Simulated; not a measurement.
Entries from a set of simulations; values are calculated unless marked as measured.

## Simulated STM of 2 layers of PbS on Ag(100)

The cell holds 12 atoms: 8 Ag, 2 S and 2 Pb. Its edges and angles: a = 4.200 Å, b = 4.200 Å, c = 28.705 Å, α = 90.0°, β = 90.0°, γ = 90.0°. Vacuum lies along c.

```xyz
12
Lattice="4.2002 0.0000 0.0000 0.0000 4.2002 0.0000 0.0000 0.0000 28.7050" Properties=species:S:1:pos:R:3
Ag    0.0000    2.1001    8.5000
Ag    2.1001    0.0000    8.5000
Ag    0.0000    0.0000   10.5450
Ag    2.1001    2.1001   10.5450
Ag    0.0000    2.1001   12.5150
Ag    2.1001    0.0000   12.5150
Ag    0.0000    0.0000   14.3656
Ag    2.1001    2.1001   14.5828
S     2.1001    2.1001   17.2950
Pb    0.0000    0.0000   17.2243
S     0.0000    0.0000   19.9728
Pb    2.1001    2.1001   20.0577
```

* method: plane-wave DFT, PBE-D3(BJ), built-in PAW; Tersoff-Hamann images (and 3 further levels or steps)
* program: unnamed code
* settings of one run: cutoff 420 eV, 14×14×1 k-mesh, Fermi-Dirac occupations, smearing width 0.05 eV, surface 2 layers of PbS on Ag(100), biases (-0.05, -0.4, -1.2, 0.05, 0.4, 1.2) V, heights (2.5, 4) Å, PAW set soft 2
* cost: 5 runs, 15 min in all on 4 threads of Arm Neoverse N1, shared host (the runs of this entry)
* notes: The program’s warnings: xc potential rough in thin density. Windows of 0.1 eV or less hold few states of the mesh, so their images are sensitive to sampling. The metal is strained in the plane to fit the layer, and one registry was run. Spin-orbit coupling is left out, which matters for the bands of elements this heavy.
* work function: 3.59 eV
* filled states, sample bias -0.05 V, setpoint the mean density at 2.5 Å: corrugation 0.88 Å, highest over Pb
* filled states, sample bias -0.05 V, setpoint the mean density at 4 Å: corrugation 0.34 Å, highest over Pb
* filled states, sample bias -0.4 V, setpoint the mean density at 2.5 Å: corrugation 0.60 Å, highest over Pb
* filled states, sample bias -0.4 V, setpoint the mean density at 4 Å: corrugation 0.23 Å, highest over Pb
* filled states, sample bias -1.2 V, setpoint the mean density at 2.5 Å: corrugation 0.65 Å, highest over Pb
* filled states, sample bias -1.2 V, setpoint the mean density at 4 Å: corrugation 0.23 Å, highest over Pb
* empty states, sample bias +0.05 V, setpoint the mean density at 4 Å: corrugation 0.40 Å, highest over S
* empty states, sample bias +0.4 V, setpoint the mean density at 2.5 Å: corrugation 0.55 Å, highest over Pb
* empty states, sample bias +0.4 V, setpoint the mean density at 4 Å: corrugation 0.21 Å, highest over Pb
* empty states, sample bias +1.2 V, setpoint the mean density at 2.5 Å: corrugation 0.59 Å, highest over Pb
* empty states, sample bias +1.2 V, setpoint the mean density at 4 Å: corrugation 0.25 Å, highest over Pb

The bright spots lie over Pb in the filled states and over S or, by bias and height, over Pb in the empty states, with corrugations from 0.21 to 0.88 Å. Between 3 and 5 Å the density falls as exp(−2κz) with κ from 0.90 to 1.20 Å⁻¹, so the current drops by a factor of 6.0 to 11 per ångström.

[Logs are printed without paths, hosts, clocks, repeated set-up lines and the standing remarks that a program may print on its own settings, such as how far it seeks lower states.]

[Hosts, paths, dates, database ids (printed as entryN), source tags and the programs' standing remarks are cut or masked in the printed files.]
